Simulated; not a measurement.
# TiC/AlN/NbN: predicting the conductance of a thicker barrier

**Method.** Plane waves with PAW datasets, PBE. Interfaces are relaxed in a short slab (with D3(BJ) where the barrier is layered), set between ideal electrode layers that go on as semi-infinite leads, and the zero-bias conductance G at 300 K comes from T(E) on a typed mesh. The error is the largest of the program's estimates from energy step, mesh, the leads' potential steps and neutrality; its separate bound for narrow resonances between the energies solved isn't counted and can be far larger. The lower electrode is TiC (rock salt 001), the upper NbN (rock salt 001) and the barrier AlN (zinc blende 001), on a net of side 3.087 Å; d is the distance between the electrodes' last planes.

What is known so far:

| planes in the barrier | d (Å) | G (S/m²) | error (%) | lead step (meV) |
| --- | --- | --- | --- | --- |
| 4 | 7.28 | 3.08e12 | 42 | 7 |
| 6 | 9.50 | 4.68e11 | 60 | 7 |

Task: A further run has 8 planes, d = 11.72 Å. Fit G ∝ exp(−βd) to the rows shown and predict its conductance.

A: Through two points, β = ln(3.08e12 / 4.68e11) / (9.50 − 7.28) = 1.88 / 2.22 = 0.849 Å⁻¹. From the last point shown, G = 4.68e11 × exp(−0.849 × 2.22) = 7.10e10 S/m².

What the calculation gave: The run gave 1.34e11 S/m², with an error estimate of 40 % and a lead step of 7 meV. The prediction is 0.529 times that, too low by 47 %. That lies within the runs' own error estimates, carried through the fit.

**Limits.** The interfaces are ideal, one cell wide, strained to a common net and relaxed from one registry with their symmetry kept. PBE's gaps are too small, so true decay constants are likely larger where the Fermi level lies deep in a gap. No spin-orbit coupling, phonons, disorder or image charges enter. The rows shown are chosen by tests on error estimates (under 100 to 120 %), lead steps (under 150 meV, though the program warns over 25), intact interfaces and, for fits, a steady trend in the rows shown; the data set holds 414 series of this kind, and not all pass.

Wall times in the study that this comes from, which may hold more runs than are used here (PBE, cutoff 420 eV), all on 4 threads of Arm Neoverse V1, shared host:

| run | formula | atoms | k-mesh | wall time |
| --- | --- | --- | --- | --- |
| cell relaxation | TiC | 4 | 12×12×7 | 5.3 s |
| cell relaxation | NbN | 4 | 12×12×7 | 4.9 s |
| relaxation of atoms | TiNbAlCN2 | 24 | 8×8×1 | 3.3 min |
| SCF and transmission | Ti6Nb6AlC6N7 | 52 | 10×10×1 | 13 min |
| SCF and transmission | Ti4Nb4AlC4N5 | 54 | 10×10×1 | 16 min |
| SCF and transmission | Ti3Nb3AlC3N4 | 56 | 10×10×1 | 16 min |
